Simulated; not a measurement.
# A CaSnO3/PbZrO3 heterostructure: alignment and tunnelling, part 3 of 5

Wanted: offsets, T(E) and decay with thickness for CaSnO3/PbZrO3. The lead is CaSnO3 perovskite(001) and the layer set into it PbZrO3 perovskite(001), on a common net of side 4.06 Å (+0.0 % and -3.1 % against typed lattice constants near PBE's). Layer spacings come from each crystal relaxed along the normal on that net, and the joins take the mean spacing. The first steps treat the bulk crystals alone. PBEsol has lattice constants of its own, so the true strain differs.

PBEsol DFT, plane waves, PAW files (the session's first sound run).

So far, slowest decay in the lead, at its filling level (Å⁻¹): step 6 (transmission through the layer, stack CaSnO3 10 / PbZrO3 2 …) 0.167.

The structure was built from a prototype and need not be the compound's stable phase.

## 7. T(E) of the stack, stack CaSnO3 10 / PbZrO3 4, barrier thickness 8.33 Å

Level of this step: PBEsol DFT, plane waves, PAW files; ballistic transmission by layer matching, the first crystal as both leads.

System of this step: CaSnO3 (10) / PbZrO3 (4). The cell holds 35 atoms: 21 O, 5 Ca, 5 Sn, 2 Pb and 2 Zr. Its edges and angles: a = 4.060 Å, b = 4.060 Å, c = 28.377 Å, α = 90.0°, β = 90.0°, γ = 90.0°. Regions: 0: CaSnO3, 25 atoms (15 O, 5 Ca and 5 Sn); 1: PbZrO3, 10 atoms (6 O, 2 Pb and 2 Zr). The structure's axis is c.

A thicker layer on the same net, with the same lead.

Contents of input.yaml:

```yaml
crystal:
  lattice:
    - [4.06, 0.0, 0.0]
    - [0.0, 4.06, 0.0]
    - [0.0, 0.0, 28.376869931]
  atoms:
    - { symbol: O, position: [0.5, 0.5, 0.0] }
    - { symbol: Ca, position: [0.0, 0.0, 0.0] }
    - { symbol: O, position: [0.5, 0.0, 0.0704664296] }
    - { symbol: O, position: [0.0, 0.5, 0.0704664296] }
    - { symbol: Sn, position: [0.5, 0.5, 0.0704664296] }
    - { symbol: O, position: [0.5, 0.5, 0.1409328592] }
    - { symbol: Ca, position: [0.0, 0.0, 0.1409328592] }
    - { symbol: O, position: [0.5, 0.0, 0.2113992888] }
    - { symbol: O, position: [0.0, 0.5, 0.2113992888] }
    - { symbol: Sn, position: [0.5, 0.5, 0.2113992888] }
    - { symbol: O, position: [0.5, 0.5, 0.2818657184] }
    - { symbol: Ca, position: [0.0, 0.0, 0.2818657184] }
    - { symbol: O, position: [0.5, 0.0, 0.352332148] }
    - { symbol: O, position: [0.0, 0.5, 0.352332148] }
    - { symbol: Sn, position: [0.5, 0.5, 0.352332148] }
    - { symbol: O, position: [0.5, 0.5, 0.4227985776] }
    - { symbol: Ca, position: [0.0, 0.0, 0.4227985776] }
    - { symbol: O, position: [0.5, 0.0, 0.4932650072] }
    - { symbol: O, position: [0.0, 0.5, 0.4932650072] }
    - { symbol: Sn, position: [0.5, 0.5, 0.4932650072] }
    - { symbol: O, position: [0.5, 0.5, 0.5637314368] }
    - { symbol: Ca, position: [0.0, 0.0, 0.5637314368] }
    - { symbol: O, position: [0.5, 0.0, 0.6341978663] }
    - { symbol: O, position: [0.0, 0.5, 0.6341978663] }
    - { symbol: Sn, position: [0.5, 0.5, 0.6341978663] }
    - { symbol: O, position: [0.5, 0.5, 0.7063480442] }
    - { symbol: Pb, position: [0.0, 0.0, 0.7063480442] }
    - { symbol: O, position: [0.5, 0.0, 0.7801819702] }
    - { symbol: O, position: [0.0, 0.5, 0.7801819702] }
    - { symbol: Zr, position: [0.5, 0.5, 0.7801819702] }
    - { symbol: O, position: [0.5, 0.5, 0.8540158962] }
    - { symbol: Pb, position: [0.0, 0.0, 0.8540158962] }
    - { symbol: O, position: [0.5, 0.0, 0.9278498222] }
    - { symbol: O, position: [0.0, 0.5, 0.9278498222] }
    - { symbol: Zr, position: [0.5, 0.5, 0.9278498222] }
kpoints:
  mp_grid: { grid: [6, 6, 1] }
scf:
  occupations: { method: fixed }
  max_iter: 120
hamiltonian:
  xc: pbesol
output:
  eigenvalues: true
  transmission:
    leads: [[10, 15]]
    kpoints: [[0.0, 0.0], [0.5, 0.5]]
    e_range: [-1.5, 3.5]
    de: 0.06
  write_potential: true
  write_density: true
  volumetric_format: npy
  elf: true
```

On the command line:

```sh
$ dft run input.yaml --threads 8 --pin off --max-ram 20480MiB --backend cpu --events-out ev --progress --plain --runs-dir out
```

Numbers of over 12 decimals in the logs are rounded to 6 here.

What it wrote:

```text
[...]
Crystal: 35 atoms, lattice volume = 467.753 Å³
Basis set: ecut = 420 eV, 9207 PW (Γ)
Bands: 184, of which v1, the nominal top of the filled ones, is band 149 counted from 1 (148 counted from 0)
Symmetry: 8 space group operations
[...]
k-points: 10 of 36
[...]
SCF iter   1: F=—  HF=-82287.338694 eV  |F-HF|=—  |Δ(HF+E_count)|=         —  Δρ=1.66e-2  dr2=1.12e0  ethr=1.77e-3  ⟨swp⟩=5.2  Hψ=6671  notcnv=0  defer=312
[...]
SCF iter  10: F=-82287.060510 eV  HF=-82287.060510 eV  |F-HF|=1.47e-9  |Δ(HF+E_count)|=   1.84e-8  Δρ=1.48e-6  dr2=8.21e-9  ethr=3.36e-11  ⟨swp⟩=16.8  Hψ=11451  notcnv=0
SCF 1 converged in 10 iterations: F = -82287.060510 eV  dr2 = 8.21e-9
[...]
transmission: 17 of 90 steps passed
transmission: 28 of 90 steps passed
[...]
transmission: 90 of 90 steps passed
SCF converged after 10 iterations
Free energy (F): -82287.060510 eV
[...]
Internal energy: -82287.060510 eV  (E = F + TS)
E sigma→0 (E₀):  -82287.060510 eV
Fermi energy:    9.107501 eV
[...]
--- Band table (eV; the first three rows and the last of 10) ---
  k-point 0: bands = [... 145 lower, 8.7204, 8.7204, 8.7488, 8.7488, 10.8329, 11.5848, 12.1068, 12.5251, ... 31 higher]
  k-point 1: bands = [... 145 lower, 8.2834, 8.5089, 8.6209, 8.6848, 11.6866, 12.1938, 12.5444, 12.9254, ... 31 higher]
  k-point 2: bands = [... 145 lower, 8.5788, 8.6419, 8.7165, 8.7282, 12.6578, 13.1543, 13.3084, 13.3426, ... 31 higher]
  k-point 9: bands = [... 145 lower, 9.0005, 9.0176, 9.0564, 9.1075, 13.7656, 13.8267, 13.8267, 13.9504, ... 31 higher]
--- Transmission ---
  basis      : 145 plane waves across, 45 finite elements along
  points     : 2, as listed
[...]
crystal 0  : O3Sn1Ca1, at the sites [10, 15], period 3.9992 Å, over 20.00 Å; its Hamiltonian steps by up to 14.3 meV
[...]
channels       : 0.000000e0 a spin
[...]
slowest decay  : 0.1659 /Å at (0.0000, 0.0000)
  junction   : crystal 0 to crystal 0, 12.30 to 36.68 Å
    transmission   : 0.000000e0 a spin
[...]
```

It took 15 s on 8 threads of INTEL XEON PLATINUM 8581C at 2.10GHz (Emerald Rapids), shared host; peak memory 3.4 GiB.

Numbers from this step:

- free energy: -82287.0605 eV
- Fermi energy: 9.108 eV
- gap on the k-mesh: 1.725 eV
- potential step in the lower lead: 14.3 meV

One spin. The transmission, mean over the listed wavevectors by energy, zero at the highest filled level on the SCF mesh:

| energy (eV) | transmission, mean over the listed wavevectors |
| --- | --- |
| -1.50 | 2.02 |
| -1.38 | 1.73 |
| -1.26 | 2.16 |
| -1.08 | 1.31 |
| -0.96 | 1.32 |
| -0.84 | 1.28 |
| -0.72 | 1.08 |
| -0.54 | 0.958 |
| -0.42 | 0.897 |
| -0.30 | 0.781 |
| -0.18 | 0.552 |
| 0.00 | 0 |
| 0.12 | 0 |
| 0.24 | 0 |
| 0.36 | 0 |
| 0.54 | 0 |
| 0.66 | 0 |
| 0.78 | 0 |
| 0.90 | 0 |
| 1.08 | 0 |
| 1.20 | 0 |
| 1.32 | 0 |
| 1.44 | 0 |
| 1.62 | 0.00222 |
| 1.74 | 0.00365 |
| 1.86 | 0.00503 |
| 1.98 | 0.00642 |
| 2.16 | 0.00864 |
| 2.28 | 0.0104 |
| 2.40 | 0.0125 |
| 2.52 | 0.0154 |
| 2.70 | 0.0237 |
| 2.82 | 0.0372 |
| 2.94 | 0.0819 |
| 3.06 | 0.345 |
| 3.24 | 0.0215 |
| 3.36 | 0.00377 |
| 3.48 | 7.3e-4 |

Electrostatic potential energy in the ca plane at fractional y = 0.500, with atoms of O and Sn and Zr within 0.2 Å of it. With pseudopotentials it is smooth inside the atoms' cores, unlike the true potential.

Values in eV, 6 rows by 16 columns, each cell a mean:
```
 14   0  -8  14  14   0  -8  14  14   0  -8  14  14   0  -8  14
 11   2  -1  11  11   2  -1  11  11   2  -1  11  11   2  -1  11
-17   7  13 -11 -17   7  13 -11 -17   7  13 -10 -17   7  13 -10
 -9   3   6  -4  -8   3   6  -4  -9   3   6  -4  -9   3   7  -4
 13   5   2  13  14   5   2  13  14   5   2  13  14   5   2  13
 14  -5 -14  14  14  -5 -15  14  14  -5 -15  14  14  -5 -15  14
```
Columns run along c (16.0 Å, from fractional 0.00 to 0.56 of the cell; values clipped at the 3rd and 97th percentile), rows up along a (4.1 Å). Atoms in or near the plane, at fractional coordinates: O at (0.00, 0.50), O at (0.07, 0.00), Sn at (0.07, 0.50), O at (0.14, 0.50), O at (0.21, 0.00), Sn at (0.21, 0.50), O at (0.28, 0.50), O at (0.35, 0.00), Sn at (0.35, 0.50), O at (0.42, 0.50), O at (0.49, 0.00), Sn at (0.49, 0.50), O at (0.56, 0.50).

Valence density in the ca plane at fractional y = 0.500, with atoms of O and Sn and Zr within 0.2 Å of it. It is the smooth field of the valence electrons, not physical close to the nuclei.

Ten even steps from '0' (0 e/Å³) to '9' (13 e/Å³), each cell a mean:
```
00001331000000013310000000133100000001331000
00000100000000001000000000010000000000110000
00000000000000000000000000000000000000000000
10001210000100012100001000121000010000210000
42003751013420037510134200375101342003761003
42004972013420049720134200497201342004972013
21001431001210014310012100143100121001431001
00000000000000000000000000000000000000000000
00000000000000000000000000000000000000000000
00001210000000012100000000121000000001210000
00002541000000025410000000254100000002541000
```
Columns run along c (16.0 Å, from fractional 0.00 to 0.56 of the cell), rows up along a (4.1 Å). Atoms in or near the plane, at fractional coordinates: O at (0.00, 0.50), O at (0.07, 0.00), Sn at (0.07, 0.50), O at (0.14, 0.50), O at (0.21, 0.00), Sn at (0.21, 0.50), O at (0.28, 0.50), O at (0.35, 0.00), Sn at (0.35, 0.50), O at (0.42, 0.50), O at (0.49, 0.00), Sn at (0.49, 0.50), O at (0.56, 0.50).

ELF in the ca plane at fractional y = 0.500, with atoms of O and Sn and Zr within 0.2 Å of it. It is the smooth field of the valence electrons, not physical close to the nuclei.

Values, 6 rows by 16 columns, each cell a mean:
```
0.10 0.64 0.69 0.17 0.10 0.64 0.69 0.15 0.07 0.56 0.72 0.23 0.06 0.43 0.73 0.38
0.47 0.21 0.24 0.36 0.48 0.21 0.24 0.32 0.50 0.22 0.41 0.24 0.55 0.19 0.45 0.21
0.66 0.13 0.08 0.59 0.66 0.13 0.09 0.59 0.68 0.52 0.60 0.53 0.69 0.52 0.59 0.52
0.69 0.15 0.12 0.58 0.69 0.15 0.12 0.57 0.72 0.47 0.66 0.48 0.75 0.44 0.68 0.45
0.32 0.30 0.37 0.24 0.32 0.30 0.37 0.20 0.32 0.24 0.42 0.18 0.36 0.19 0.44 0.19
0.10 0.69 0.69 0.21 0.10 0.69 0.69 0.18 0.05 0.62 0.69 0.27 0.04 0.50 0.68 0.45
```
Columns run along c (16.0 Å, from fractional 0.42 to 0.99 of the cell), rows up along a (4.1 Å). Atoms in or near the plane, at fractional coordinates: O at (0.49, 0.00), Sn at (0.49, 0.50), O at (0.56, 0.50), O at (0.63, 0.00), Sn at (0.63, 0.50), O at (0.71, 0.50), O at (0.78, 0.00), Zr at (0.78, 0.50), O at (0.85, 0.50), O at (0.93, 0.00), Zr at (0.93, 0.50).

At the listed wavevectors the lead's channels close after -0.12 eV and open again at +1.50 eV (grid energies). At +1.70 eV, 0.2 eV over the upper of these grid energies, the mean transmission is 0.0032, and at -0.32 eV it is 0.80. In the worse lead the potential repeats within 14 meV, which the program lets pass.

## 8. T(E) of the stack, stack CaSnO3 10 / PbZrO3 6, barrier thickness 12.52 Å

System of this step: CaSnO3 (10) / PbZrO3 (6). The cell holds 40 atoms: 24 O, 5 Ca, 5 Sn, 3 Pb and 3 Zr. Its edges and angles: a = 4.060 Å, b = 4.060 Å, c = 32.567 Å, α = 90.0°, β = 90.0°, γ = 90.0°. Regions: 0: CaSnO3, 25 atoms (15 O, 5 Ca and 5 Sn); 1: PbZrO3, 15 atoms (9 O, 3 Pb and 3 Zr). The structure's axis is c.

A thicker layer on the same net, with the same lead.

Contents of input.yaml:

```yaml
crystal:
  lattice:
    - [4.06, 0.0, 0.0]
    - [0.0, 4.06, 0.0]
    - [0.0, 0.0, 32.567221361]
  atoms:
    - { symbol: O, position: [0.5, 0.5, 0.0] }
    - { symbol: Ca, position: [0.0, 0.0, 0.0] }
    - { symbol: O, position: [0.5, 0.0, 0.0613996719] }
    - { symbol: O, position: [0.0, 0.5, 0.0613996719] }
    - { symbol: Sn, position: [0.5, 0.5, 0.0613996719] }
    - { symbol: O, position: [0.5, 0.5, 0.1227993439] }
    - { symbol: Ca, position: [0.0, 0.0, 0.1227993439] }
    - { symbol: O, position: [0.5, 0.0, 0.1841990158] }
    - { symbol: O, position: [0.0, 0.5, 0.1841990158] }
    - { symbol: Sn, position: [0.5, 0.5, 0.1841990158] }
    - { symbol: O, position: [0.5, 0.5, 0.2455986877] }
    - { symbol: Ca, position: [0.0, 0.0, 0.2455986877] }
    - { symbol: O, position: [0.5, 0.0, 0.3069983596] }
    - { symbol: O, position: [0.0, 0.5, 0.3069983596] }
    - { symbol: Sn, position: [0.5, 0.5, 0.3069983596] }
    - { symbol: O, position: [0.5, 0.5, 0.3683980316] }
    - { symbol: Ca, position: [0.0, 0.0, 0.3683980316] }
    - { symbol: O, position: [0.5, 0.0, 0.4297977035] }
    - { symbol: O, position: [0.0, 0.5, 0.4297977035] }
    - { symbol: Sn, position: [0.5, 0.5, 0.4297977035] }
    - { symbol: O, position: [0.5, 0.5, 0.4911973754] }
    - { symbol: Ca, position: [0.0, 0.0, 0.4911973754] }
    - { symbol: O, position: [0.5, 0.0, 0.5525970473] }
    - { symbol: O, position: [0.0, 0.5, 0.5525970473] }
    - { symbol: Sn, position: [0.5, 0.5, 0.5525970473] }
    - { symbol: O, position: [0.5, 0.5, 0.6154638234] }
    - { symbol: Pb, position: [0.0, 0.0, 0.6154638234] }
    - { symbol: O, position: [0.5, 0.0, 0.6797977035] }
    - { symbol: O, position: [0.0, 0.5, 0.6797977035] }
    - { symbol: Zr, position: [0.5, 0.5, 0.6797977035] }
    - { symbol: O, position: [0.5, 0.5, 0.7441315836] }
    - { symbol: Pb, position: [0.0, 0.0, 0.7441315836] }
    - { symbol: O, position: [0.5, 0.0, 0.8084654637] }
    - { symbol: O, position: [0.0, 0.5, 0.8084654637] }
    - { symbol: Zr, position: [0.5, 0.5, 0.8084654637] }
    - { symbol: O, position: [0.5, 0.5, 0.8727993439] }
    - { symbol: Pb, position: [0.0, 0.0, 0.8727993439] }
    - { symbol: O, position: [0.5, 0.0, 0.937133224] }
    - { symbol: O, position: [0.0, 0.5, 0.937133224] }
    - { symbol: Zr, position: [0.5, 0.5, 0.937133224] }
kpoints:
  mp_grid: { grid: [6, 6, 1] }
scf:
  occupations: { method: fixed }
  max_iter: 120
hamiltonian:
  xc: pbesol
output:
  eigenvalues: true
  transmission:
    leads: [[10, 15]]
    kpoints: [[0.0, 0.0], [0.5, 0.5]]
    e_range: [-1.5, 3.5]
    de: 0.06
  write_potential: true
  write_density: true
  volumetric_format: npy
```

What it wrote:

```text
[...]
Crystal: 40 atoms, lattice volume = 536.825 Å³
Basis set: ecut = 420 eV, 10533 PW (Γ)
Bands: 211, of which v1, the nominal top of the filled ones, is band 171 counted from 1 (170 counted from 0)
Symmetry: 8 space group operations
[...]
k-points: 10 of 36
[...]
k-point 9: bands = [... 167 lower, 9.1430, 9.1763, 9.1998, 9.2346, 13.6970, 13.9005, 13.9005, 14.0266, ... 36 higher]
--- Transmission ---
  basis      : 145 plane waves across, 50 finite elements along
  points     : 2, as listed
[...]
channels       : 0.000000e0 a spin
[...]
slowest decay  : 0.1657 /Å at (0.0000, 0.0000)
  junction   : crystal 0 to crystal 0, 11.70 to 40.26 Å
    transmission   : 0.000000e0 a spin
[...]
[key lines of the parts left out:]
SCF converged after 10 iterations
Free energy (F): -99857.805919 eV
Fermi energy:    9.234555 eV
```

The job ended after 19 s (8 threads; peak memory 4.2 GiB; 2.3 min of CPU time).

At the listed wavevectors the lead's channels close after -0.12 eV and open again at +1.50 eV (grid energies). At +1.70 eV, 0.2 eV over the upper of these grid energies, the mean transmission is 2.8e-5, and at -0.32 eV it is 0.93. In the worse lead the potential repeats within 8.7 meV, which the program lets pass.

## 9. Transmission through the layer, stack CaSnO3 10 / PbZrO3 8, barrier thickness 16.71 Å

System of this step: CaSnO3 (10) / PbZrO3 (8). The cell holds 45 atoms: 27 O, 5 Ca, 5 Sn, 4 Pb and 4 Zr. Cell: a = 4.060 Å, b = 4.060 Å, c = 36.758 Å, α = 90.0°, β = 90.0°, γ = 90.0°. Regions: 0: CaSnO3, 25 atoms (15 O, 5 Ca and 5 Sn); 1: PbZrO3, 20 atoms (12 O, 4 Pb and 4 Zr). The structure's axis is c.

A thicker layer on the same net, with the same lead.

Contents of input.yaml:

```yaml
crystal:
  lattice:
    - [4.06, 0.0, 0.0]
    - [0.0, 4.06, 0.0]
    - [0.0, 0.0, 36.757572791]
  atoms:
    - { symbol: O, position: [0.5, 0.5, 0.0] }
    - { symbol: Ca, position: [0.0, 0.0, 0.0] }
    - { symbol: O, position: [0.5, 0.0, 0.0544001292] }
    - { symbol: O, position: [0.0, 0.5, 0.0544001292] }
    - { symbol: Sn, position: [0.5, 0.5, 0.0544001292] }
    - { symbol: O, position: [0.5, 0.5, 0.1088002583] }
    - { symbol: Ca, position: [0.0, 0.0, 0.1088002583] }
    - { symbol: O, position: [0.5, 0.0, 0.1632003875] }
    - { symbol: O, position: [0.0, 0.5, 0.1632003875] }
    - { symbol: Sn, position: [0.5, 0.5, 0.1632003875] }
    - { symbol: O, position: [0.5, 0.5, 0.2176005166] }
    - { symbol: Ca, position: [0.0, 0.0, 0.2176005166] }
    - { symbol: O, position: [0.5, 0.0, 0.2720006458] }
    - { symbol: O, position: [0.0, 0.5, 0.2720006458] }
    - { symbol: Sn, position: [0.5, 0.5, 0.2720006458] }
    - { symbol: O, position: [0.5, 0.5, 0.3264007749] }
    - { symbol: Ca, position: [0.0, 0.0, 0.3264007749] }
    - { symbol: O, position: [0.5, 0.0, 0.3808009041] }
    - { symbol: O, position: [0.0, 0.5, 0.3808009041] }
    - { symbol: Sn, position: [0.5, 0.5, 0.3808009041] }
    - { symbol: O, position: [0.5, 0.5, 0.4352010332] }
    - { symbol: Ca, position: [0.0, 0.0, 0.4352010332] }
    - { symbol: O, position: [0.5, 0.0, 0.4896011624] }
    - { symbol: O, position: [0.0, 0.5, 0.4896011624] }
    - { symbol: Sn, position: [0.5, 0.5, 0.4896011624] }
    - { symbol: O, position: [0.5, 0.5, 0.5453011462] }
    - { symbol: Pb, position: [0.0, 0.0, 0.5453011462] }
    - { symbol: O, position: [0.5, 0.0, 0.6023009848] }
    - { symbol: O, position: [0.0, 0.5, 0.6023009848] }
    - { symbol: Zr, position: [0.5, 0.5, 0.6023009848] }
    - { symbol: O, position: [0.5, 0.5, 0.6593008233] }
    - { symbol: Pb, position: [0.0, 0.0, 0.6593008233] }
    - { symbol: O, position: [0.5, 0.0, 0.7163006619] }
    - { symbol: O, position: [0.0, 0.5, 0.7163006619] }
    - { symbol: Zr, position: [0.5, 0.5, 0.7163006619] }
    - { symbol: O, position: [0.5, 0.5, 0.7733005005] }
    - { symbol: Pb, position: [0.0, 0.0, 0.7733005005] }
    - { symbol: O, position: [0.5, 0.0, 0.830300339] }
    - { symbol: O, position: [0.0, 0.5, 0.830300339] }
    - { symbol: Zr, position: [0.5, 0.5, 0.830300339] }
    - { symbol: O, position: [0.5, 0.5, 0.8873001776] }
    - { symbol: Pb, position: [0.0, 0.0, 0.8873001776] }
    - { symbol: O, position: [0.5, 0.0, 0.9443000161] }
    - { symbol: O, position: [0.0, 0.5, 0.9443000161] }
    - { symbol: Zr, position: [0.5, 0.5, 0.9443000161] }
kpoints:
  mp_grid: { grid: [6, 6, 1] }
scf:
  occupations: { method: fixed }
  max_iter: 120
hamiltonian:
  xc: pbesol
output:
  eigenvalues: true
  dos: { projected: true, e_range: [-5, 7], de: 0.05 }
  transmission:
    leads: [[10, 15]]
    kpoints: [[0.0, 0.0], [0.5, 0.5]]
    e_range: [-1.5, 3.5]
    de: 0.06
  write_potential: true
  write_density: true
  volumetric_format: npy
checkpoint:
  write: b8.run
  compress: false
  write_wavefunctions: false
```

What it wrote:

```text
[...]
Crystal: 45 atoms, lattice volume = 605.897 Å³
Basis set: ecut = 420 eV, 11899 PW (Γ)
Bands: 238, of which v1, the nominal top of the filled ones, is band 193 counted from 1 (192 counted from 0)
Symmetry: 8 space group operations
[...]
k-points: 10 of 36
[...]
k-point 9: bands = [... 189 lower, 9.2711, 9.2891, 9.3016, 9.3330, 13.6921, 13.9729, 13.9729, 14.0796, ... 41 higher]
--- Transmission ---
  basis      : 145 plane waves across, 60 finite elements along
  points     : 2, as listed
[...]
channels       : 0.000000e0 a spin
[...]
slowest decay  : 0.1655 /Å at (0.0000, 0.0000)
  junction   : crystal 0 to crystal 0, 12.30 to 45.06 Å
    transmission   : 0.000000e0 a spin
[...]
[key lines of the parts left out:]
SCF converged after 10 iterations
Free energy (F): -117428.552450 eV
Fermi energy:    9.332968 eV
```

It took 26 s on 8 threads; peak memory 5.2 GiB.

At the listed wavevectors the lead's channels close after -0.12 eV and open again at +1.50 eV (grid energies). At +1.70 eV, 0.2 eV over the upper of these grid energies, the mean transmission is 4.3e-5, and at -0.32 eV it is 0.97. In the worse lead the potential repeats within 13 meV, which the program lets pass.

## 10. Side by side

Times are for 8 threads of INTEL XEON PLATINUM 8581C at 2.10GHz (Emerald Rapids), shared host. The runs compared:

| no. | barrier thickness (Å) | potential step in the lower lead (meV) | time | memory (GiB) |
| --- | --- | --- | --- | --- |
| 1 | 4.14 | 6.4 | 11 s | 2.5 |
| 2 | 8.33 | 14.3 | 15 s | 3.4 |
| 3 | 12.52 | 8.7 | 19 s | 4.2 |
| 4 | 16.71 | 13.1 | 26 s | 5.2 |

The runs together. Table of transmission, mean over the listed wavevectors by energy, zero at the highest filled level on the SCF mesh:

| energy (eV) | 4.14 | 8.33 | 12.52 | 16.71 |
| --- | --- | --- | --- | --- |
| -1.5000 | 1.68 | 2.02 | 1.59 | 1.70 |
| -1.3200 | 2.27 | 1.98 | 2.65 | 2.23 |
| -1.2600 | 2.45 | 2.16 | 2.47 | 2.25 |
| -1.2000 | 2.68 | 2.09 | 2.15 | 1.54 |
| -1.0200 | 1.29 | 1.32 | 1.23 | 1.17 |
| -0.7800 | 1.25 | 1.22 | 0.980 | 1.06 |
| -0.4800 | 0.876 | 0.932 | 0.974 | 0.856 |
| -0.2400 | 0.844 | 0.687 | 0.703 | 0.844 |
| 0.0000 | 0 | 0 | 0 | 0 |
| 0.2400 | 0 | 0 | 0 | 0 |
| 0.4800 | 0 | 0 | 0 | 0 |
| 0.7200 | 0 | 0 | 0 | 0 |
| 1.0200 | 0 | 0 | 0 | 0 |
| 1.2600 | 0 | 0 | 0 | 0 |
| 1.5000 | 0.00314 | 7.2e-4 | 9.3e-6 | 9.7e-6 |
| 1.7400 | 0.0196 | 0.00365 | 2.9e-5 | 5.1e-5 |
| 1.9800 | 0.0337 | 0.00642 | 1.6e-5 | 1.1e-4 |
| 2.2200 | 0.0443 | 0.00947 | 2.9e-6 | 2.9e-4 |
| 2.5200 | 0.0511 | 0.0154 | 7.4e-4 | 0.00233 |
| 2.7600 | 0.0494 | 0.0289 | 0.0302 | 0.208 |
| 3.0000 | 0.0381 | 0.159 | 0.0384 | 0.00832 |
| 3.2400 | 0.0116 | 0.0215 | 0.0139 | 0.0132 |

[end of part 3 of 5]

[Logs are printed without paths, hosts, clocks, repeated set-up lines and the standing remarks that a program may print on its own settings, such as how far it seeks lower states.]

[Hosts, paths, dates, database ids (printed as entryN), source tags and the programs' standing remarks are cut or masked in the printed files.]
